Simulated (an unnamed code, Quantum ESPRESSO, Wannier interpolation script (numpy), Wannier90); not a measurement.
# 1T CrI2 monolayer in the unnamed code and in Quantum ESPRESSO with Wannier90, part 2 of 2

Aim: run one cell of 1T CrI2 monolayer through two programs and see how far the Hall conductivities agree.

unnamed code, and Quantum ESPRESSO with Wannier90; PBE with U = 3.5 eV on Cr, plane waves, spinors with spin–orbit coupling; Wannier interpolation.

So far. Step 7 (Interpolation on dense meshes): On the meshes from coarse to fine the spin Hall component z:xy at 100 K reads 0.010, 0.009 and 0.009 (hbar/e) e²/h. The value is small.

## (8) SCF on spinors, Quantum ESPRESSO

Level of this step: PBE+U plane-wave DFT on spinors with spin-orbit coupling, PseudoDojo norm-conserving fully relativistic potentials (Quantum ESPRESSO).

The second program starts from the same cell and the same pattern of moments (typed as fractions of the valence charge, somewhat larger).

Starting order: parallel moments, majority spin along (0.00, 0.00, 1.00).

scf.in

```
&control
  calculation = 'scf', prefix = 'w', outdir = './tmp', pseudo_dir = './pseudo'
/
&system
  ibrav = 0, nat = 3, ntyp = 2
  ecutwfc = 80
  occupations = 'smearing', smearing = 'fd', degauss = 0.003675
  nbnd = 39
  noncolin = .true., lspinorb = .true.
  starting_magnetization(1) = 0.321, angle1(1) = 0.0000, angle2(1) = 0.0000
/
&electrons
  conv_thr = 1e-09, mixing_beta = 0.4, mixing_mode = 'plain', electron_maxstep = 100
/
CELL_PARAMETERS angstrom
 4.16131751 0.00000000 -0.00000000
 -2.08065875 3.60380667 0.00000000
 -0.00000000 0.00000000 16.21000000
ATOMIC_SPECIES
 Cr 1.0 Cr.upf
 I 1.0 I.upf
ATOMIC_POSITIONS crystal
 Cr -0.00000000 0.00000000 0.50000000
 I 0.33333333 0.66666667 0.60159733
 I 0.66666667 0.33333333 0.39840267
K_POINTS automatic
 6 6 1 0 0 0
HUBBARD ortho-atomic
 U Cr-3d 3.5
```

Command:

```
> OMP_NUM_THREADS=1 mpirun -n 4 pw.x -nk 4 -in scf.in > scf.out
```

The log of the run:

```text
[excerpt: banner, timings and solver notes left out]
Program PWSCF v.7.5 starts
     bravais-lattice index     =            0
     lattice parameter (alat)  =       7.8638  a.u.
     unit-cell volume          =    1640.4838 (a.u.)^3
     number of atoms/cell      =            3
     number of atomic types    =            2
     number of electrons       =        28.00
     number of Kohn-Sham states=           39
[...]
Note: The following floating-point exceptions are signalling: IEEE_UNDERFLOW_FLAG
Note: The following floating-point exceptions are signalling: IEEE_UNDERFLOW_FLAG
Note: The following floating-point exceptions are signalling: IEEE_UNDERFLOW_FLAG
Note: The following floating-point exceptions are signalling: IEEE_UNDERFLOW_FLAG
Note: The following floating-point exceptions are signalling: IEEE_UNDERFLOW_FLAG
Note: The following floating-point exceptions are signalling: IEEE_UNDERFLOW_FLAG
[key lines of the parts left out:]
total magnetization       =     0.00    -0.00     4.01 Bohr mag/cell
!    total energy              =    -229.76124355 Ry
the Fermi energy is    -0.5709 ev
convergence has been achieved in  17 iterations
```

Numbers from this step:

```yaml
fermi_energy: -0.5709 eV
magnetization: 0, 0, 4.01 μB
absolute_magnetization: 4.58 μB
```

The run ends ferromagnetic, in the typed pattern.

## (9) Non-self-consistent run

This interface needs every point of a uniform mesh, without symmetry, and many empty states for the outer window.

nscf.in

```
&control
  calculation = 'nscf', prefix = 'w', outdir = './tmp', pseudo_dir = './pseudo', verbosity = 'low'
/
&system
  ibrav = 0, nat = 3, ntyp = 2
  ecutwfc = 80
  occupations = 'smearing', smearing = 'fd', degauss = 0.003675
  nbnd = 102
  noncolin = .true., lspinorb = .true.
  starting_magnetization(1) = 0.321, angle1(1) = 0.0000, angle2(1) = 0.0000
  nosym = .true., noinv = .true.
/
&electrons
  conv_thr = 1e-09, mixing_beta = 0.4, mixing_mode = 'plain', electron_maxstep = 100, diago_full_acc = .true.
/
CELL_PARAMETERS angstrom
 4.16131751 0.00000000 -0.00000000
 -2.08065875 3.60380667 0.00000000
 -0.00000000 0.00000000 16.21000000
ATOMIC_SPECIES
 Cr 1.0 Cr.upf
 I 1.0 I.upf
ATOMIC_POSITIONS crystal
 Cr -0.00000000 0.00000000 0.50000000
 I 0.33333333 0.66666667 0.60159733
 I 0.66666667 0.33333333 0.39840267
K_POINTS crystal
16
 0.0000000000 0.0000000000 0.0000000000 0.06250000
 0.0000000000 0.2500000000 0.0000000000 0.06250000
 0.0000000000 0.5000000000 0.0000000000 0.06250000
 ... (the rest of the uniform mesh)
HUBBARD ortho-atomic
 U Cr-3d 3.5
```

Command:

```
> OMP_NUM_THREADS=1 mpirun -n 4 pw.x -nk 4 -in nscf.in > nscf.out
```

The log of the run:

```text
[excerpt: banner, timings and solver notes left out]
[banner, memory and clock lines left out]
     bravais-lattice index     =            0
     lattice parameter (alat)  =       7.8638  a.u.
     unit-cell volume          =    1640.4838 (a.u.)^3
     number of atoms/cell      =            3
     number of atomic types    =            2
     number of electrons       =        28.00
     number of Kohn-Sham states=          102
     kinetic-energy cutoff     =      80.0000  Ry
     charge density cutoff     =     320.0000  Ry
[...]
10.0918  10.1738  10.5216  10.5535  10.5654  10.6938  10.7429  10.9270
    12.0183  12.1341  12.3531  12.4317  12.4791  12.5371  12.8497  12.8542
    13.1662  13.3161  13.4012  13.4613  13.6213  13.8494  13.8668  14.0235
    14.1660  14.1728  14.2719  14.3495  15.0145  15.0320  15.0957  15.3365
    15.8258  15.9925  16.1496  16.2370  17.3935  17.4636
     the Fermi energy is    -0.5078 ev
     (compare with:    -0.5709 eV, computed in scf)
     XML data file, pseudopotentials, collected wavefunctions
     Hubbard U routines
     Hubbard U routines
```

## (10) The interface to Wannier90

Overlaps between neighbouring points give spreads and the position operator; the spin matrices serve the spin current.

pw2wan.in

```
&inputpp
  outdir = './tmp', prefix = 'w', seedname = 'w'
  write_mmn = .true., write_amn = .true., write_spn = .true., spn_formatted = .true.
/
```

Command:

```
> OMP_NUM_THREADS=1 mpirun -n 4 pw2wannier90.x -in pw2wan.in > pw2wannier90.out
```

The log of the run:

```text
[excerpt: banner, timings and solver notes left out]
[banner, memory and clock lines left out]
     Reading nscf_save data
     ./tmp/w.save/
     IMPORTANT: XC functional enforced from input :
     Exchange-correlation= PBE
                           (   1   4   3   4   0   0   0)
     Any further DFT definition will be discarded
     Please, verify this is what you really want
     Reading collected, re-writing distributed wavefunctions
      Spin CASE ( non-collinear )
  Wannier mode is: standalone
  -----------------
  *** Reading nnkp
  -----------------
[...]
-0.000000    0.000000    1.947700  2  1  1    1.000000
[... cut ...]
  *** Compute  A projections
  Number of local k points =       16
  AMN calculated
  ---------------
  *** Compute  M
  ---------------
  Number of local k points =       16
  MMN calculated
  ------------------
  *** Compute  Spin
  ------------------
  Number of local k points =       16
  SPIN calculated
  *** Orbital terms are not computed
  *** SHC terms are not computed
  ----------------
  *** Write bands
  ----------------
  *** Plot info is not printed
  *** Parity info is not printed
  ------------
  *** Stop pp
  ------------
     Internal routines:
     Internal routines:
```

## (11) Wannier90

The subspace is chosen for smoothness across the zone with the frozen states kept; with no localisation steps the functions are the projections of the trial orbitals on that subspace.

w.win

```
num_wann = 28
num_bands = 94
exclude_bands = 1-8
dis_win_max = 15.84
dis_froz_max = 2.43
dis_num_iter = 40
dis_conv_tol = 1e-7
dis_mix_ratio = 0.8
num_iter = 0
conv_tol = 1e-6
conv_window = 4
num_print_cycles = 50
guiding_centres = true
spinors = true
spn_formatted = true
write_u_matrices = true
begin projections
f=-0.000000,0.000000,0.500000:s;d
f=0.333333,0.666667,0.601597:s;p
f=0.666667,0.333333,0.398403:s;p
end projections
begin unit_cell_cart
ang
 4.16131751 0.00000000 -0.00000000
 -2.08065875 3.60380667 0.00000000
 -0.00000000 0.00000000 16.21000000
end unit_cell_cart
begin atoms_frac
Cr -0.00000000 0.00000000 0.50000000
I 0.33333333 0.66666667 0.60159733
I 0.66666667 0.33333333 0.39840267
end atoms_frac
mp_grid = 4 4 1
begin kpoints
 0.0000000000 0.0000000000 0.0000000000
 0.0000000000 0.2500000000 0.0000000000
 0.0000000000 0.5000000000 0.0000000000
 ... (the rest of the uniform mesh)
end kpoints
```

Command:

```
> OMP_NUM_THREADS=1 mpirun -n 4 wannier90.x w > wannier90.out
```

The log of the run:

```text
[excerpt: banners, tables of k-points and intermediate centres left out]
                                    SYSTEM
                                    ------
                              Lattice Vectors (Ang)
                    a_1     4.161318   0.000000  -0.000000
                    a_2    -2.080659   3.603807   0.000000
                    a_3    -0.000000   0.000000  16.210000
                   Unit Cell Volume:     243.09462  (Ang^3)
                        Reciprocal-Space Vectors (Ang^-1)
                    b_1     1.509903   0.871743   0.000000
[...]
 All done: wannier90 exiting
```

Wannier90's subspace iteration was stopped at its cap, which is common practice; the check of the interpolation is the first test of the model.

Numbers from this step:

* gauge-invariant spread: 33.23 Å²
* diagonal spread: 0.02711 Å²
* off-diagonal spread: 11.52 Å²
* total spread: 44.78 Å²

Interpolated by postw90 (geninterp) along a path through the zone, the model misses the run's bands near the Fermi energy by 18 meV r.m.s. (74 meV at most).

## (12) Berry-phase sums

The same sums are made on Wannier90's model.

A script takes Wannier90's subspace and gauge as they are, with no iterations of its own, and reads the exact spin matrices. Pairs of states closer than 0.02 eV are damped in the spin and orbital sums (the key broadening serves the optics alone). Meshes are rounded to multiples of the Wannier mesh, and the results are averaged over the point group, which imposes its zeros and equalities. The cell holds 16.2 Å along the normal, vacuum included. Logs give S/cm of that cell; tables and results give the sheet's conductance, and components with a current or field along the normal have no meaning. The axis is that of the majority spin, which the programs print as a positive magnetization.

berry.in

```
seed = w
model = wannier90
reduce_mesh = true
fermi_energy = -0.57089
temperature = 100
threads = 4
electrons = 20
moments = 0.000 0.000 3.934  0.000 -0.000 -0.110  0.000 -0.000 -0.110
meshes = 44 44 1  96 96 1  144 144 1
outer_window = -14.1 15.84
frozen_window = -14.1 2.43
broadening = 0.05
plane = -0.5 -0.5 -0.0  1 0 0  0 1 0
plane_points = 61
node_window = 0.2
node_mesh = 14
```

Command:

```
> python berry.py berry.in
```

The log of the run:

```text
Wannier interpolation of Berry-phase quantities

 bands 94, functions 28, k-points 16 (4 4 1), neighbours 8
 states in the outer window: 89 to 93; frozen: 21 to 23
 subspace: Omega_I = 33.2339 A^2 [...]; least singular value of the projections 3.43e-01; [...]; share on the trial orbitals 0.9615
 total spread 44.7819 A^2
   n      centre (A)                     spread (A^2)
   1    0.0000    0.0000    8.1050     3.2669
   2    0.0000    0.0000    8.1050     2.8153
   3    0.0000    0.0000    8.1050     0.7627
   4    0.0000    0.0000    8.1050     0.8092
   5    0.0000    0.0000    8.1050     0.7401
   6    0.0000    0.0000    8.1050     0.7834
[...]
sums are averaged over 12 operations of the point group (6 with time reversal)
 Fermi level of the model for 20 electrons at 100 K: -0.4681 eV (+103 meV from the typed one)
 model ready after 1 s

 anomalous Hall conductivity at the Fermi level (S/cm)
   mesh            T = 0: yz          zx          xy    |  T: yz          zx          xy       seconds   points summed
   44   44    1          0.0         0.0        -4.2  |         0.0         0.0        -3.1       0.7      1936
   96   96    1          0.0         0.0        -5.4  |         0.0         0.0        -3.1       0.4       976
  144  144    1          0.0         0.0        -5.2  |         0.0         0.0        -3.0       0.7      2032
 mesh 44 44 1: spin Hall z:xy x:yz y:zx       3.6       1.1      -2.8; orbital      60.2     -23.6     -28.3; Nernst   0.000   0.000  -0.098
 mesh 96 96 1: spin Hall z:xy x:yz y:zx       3.7       1.1      -2.8; orbital      60.1     -23.6     -28.3; Nernst   0.000   0.000  -0.101
 mesh 144 144 1: spin Hall z:xy x:yz y:zx       3.6       1.1      -2.8; orbital      60.1     -23.6     -28.3; Nernst   0.000   0.000  -0.100
 largest part removed by the averaging on the shifted mesh 44 44 1 (noise of model and mesh): ahc 0, shc 0, ohc 0

 at the Fermi level, T = 100 K: states below 20.000, density of states 0.580 /eV a cell
 anomalous Nernst conductivity yz zx xy (A/(m K)):     0.000     0.000    -0.100
 plasma energies xx yy zz (eV):    0.306    0.306    0.000
 spin moment of the model (muB):    0.000    0.000    4.010
 orbital moment about the atoms (muB):   0.0000   0.0000  -0.0409
 spin Hall conductivity ((hbar/e) S/cm); rows current, columns field
   x         2.0        0.0        0.0
             0.0       -2.0        1.1
             0.0        2.8        0.0
   y         0.0       -2.0       -1.1
            -2.0        0.0        0.0
            -2.8        0.0        0.0
   z         0.0        3.6        0.0
            -3.6        0.0        0.0
             0.0        0.0        0.0
 orbital (atom-centred) Hall conductivity ((hbar/e) S/cm); rows current, columns field
   x       -14.8        0.0        0.0
             0.0       14.8      -23.6
             0.0       28.3        0.0
   y         0.0       14.8       23.6
            14.8        0.0        0.0
           -28.3        0.0        0.0
   z         0.0       60.1        0.0
           -60.1        0.0        0.0
             0.0        0.0        0.0
[...]
curvature map on 61 x 61 points: largest |Omega| x y z (A^2)        1.6        1.8       14.0

 touching points of neighbouring bands within 0.2 eV: 0 found (0 s; the search isn't exhaustive)
    k (fractional)              lower band  E-EF (eV)  Chern number

 done after 4 s
```

Wall time 4.3 s (4 threads); peak memory 0.14 GiB; 9.6 s of CPU time.

Counting electrons on the dense mesh moves the Fermi energy by +103 meV from the typed one; the mesh and smearing of the self-consistent run and the miss of the model all enter. All sums of the script use the moved value.

The model follows the run's bands within 1.5 eV of the Fermi energy to 18 meV r.m.s. and 74 meV at worst, inside the 50 and 400 meV that were set as limits.

On the meshes from coarse to fine the Hall conductance at 100 K reads -0.013, -0.013 and -0.013 e²/h. The value is small.

On the meshes from coarse to fine the spin Hall component z:xy at 100 K reads 0.015, 0.015 and 0.015 (hbar/e) e²/h. The value is small.

## (13) The two chains compared

Potentials: norm-conserving in the unnamed code, norm-conserving in Quantum ESPRESSO (PseudoDojo in both, but not the same files for I). Cutoffs 1020 and 1088.5 eV, self-consistent meshes 6×6×1 and 6×6×1, smearing 0.05 and 0.05 eV. U acts on each program's own orbitals.

| quantity | unnamed code | Quantum ESPRESSO |
| --- | --- | --- |
| Hall conductivity, xy (e²/h) | -0.005 | -0.013 |
| Nernst conductivity, xy (nA/K) | -0.124 | -0.163 |
| spin Hall conductivity ((hbar/e) e²/h) | 0.009 | 0.015 |
| miss along the path near the Fermi energy, r.m.s. (eV) | 0.01592 | 0.018 |

The runs together. Table of anomalous Hall conductivity by shift of the Fermi energy, zero at the neutral filling:

| shift of the Fermi energy (eV) | unnamed code (e²/h) | Quantum ESPRESSO (e²/h) |
| --- | --- | --- |
| -1.50 | 0.279 | 0.292 |
| -1.40 | -0.061 | -0.151 |
| -1.30 | -0.059 | -0.164 |
| -1.20 | -0.014 | -0.036 |
| -1.10 | 0.001 | 0 |
| -1.00 | 0.001 | 0 |
| -0.90 | -0.014 | -0.002 |
| -0.80 | -0.004 | -0.012 |
| -0.65 | -0.067 | -0.089 |
| -0.55 | -0.111 | -0.126 |
| -0.45 | -0.141 | -0.156 |
| -0.35 | -0.151 | -0.165 |
| -0.25 | -0.143 | -0.156 |
| -0.15 | -0.113 | -0.126 |
| -0.05 | -0.05 | -0.062 |
| 0.00 | -0.005 | -0.013 |
| 0.05 | 0.14 | 0.148 |
| 0.15 | 0.069 | 0.092 |
| 0.25 | 0 | 0.001 |
| 0.35 | 0 | 0 |
| 0.45 | 0 | 0 |
| 0.55 | 0 | 0 |
| 0.65 | 0 | 0 |
| 0.80 | 0 | 0 |
| 0.90 | 0 | 0 |
| 1.00 | 0 | 0 |
| 1.10 | 0 | 0 |
| 1.20 | 0 | 0 |
| 1.30 | 0 | 0 |
| 1.40 | 0 | 0 |
| 1.50 | 0 | 0 |

## (14) What came out

```yaml
hall_conductivity_xy_dft: -0.005 e²/h
hall_conductivity_xy_quantum_espresso: -0.013 e²/h
spin_hall_conductivity_dft: 0.009 (hbar/e) e²/h
spin_hall_conductivity_quantum_espresso: 0.015 (hbar/e) e²/h
```

What this shows: At the Fermi energy the Hall values are small in both programs, -0.005 and -0.013. At the Fermi energy the spin Hall values are small in both programs, 0.009 and 0.015. A shift of the Fermi energy by ±0.1 eV moves the largest component of the unnamed-code model between -0.087 and 0.213 e²/h, so doping, disorder or another functional can change it much. Over the scan the two curves (xy) lie furthest apart at a shift of -1.35 eV (-0.068 against -0.216), which is 51 % of the larger curve's peak. Both models are summed by one script on like meshes, so this tests the states and the Wannier functions, not the sum. The spin operators differ too: projected for the unnamed code, exact for Quantum ESPRESSO. The self-consistent runs give net moments of 4.01 and 4.01 μB a cell. In the results only the spin Hall component with the spin along the moments is given; where spin–orbit splittings are small, it also hangs on the damping of close pairs (0.02 eV here). Only the intrinsic part is computed; wherever there are carriers, scattering adds side-jump and skew parts of either sign. The typed magnetic state was kept; it was not shown to be the lowest, and a real sample may order otherwise.

[Logs and program files are shortened in this print: banners, set-up blocks, solver, clock and traceback lines can be left out without a mark of their own.]

[Logs are printed without paths, hosts, clocks, repeated set-up lines and the standing remarks that a program may print on its own settings, such as how far it seeks lower states.]

[Hosts, paths, dates, database ids (printed as entryN), source tags and the programs' standing remarks are cut or masked in the printed files.]

[Where a cell is said to come from a database of computed structures, the database is the Materials Project.]

[Lattice constants of own cells that a recipe calls measured were typed without a cited source.]
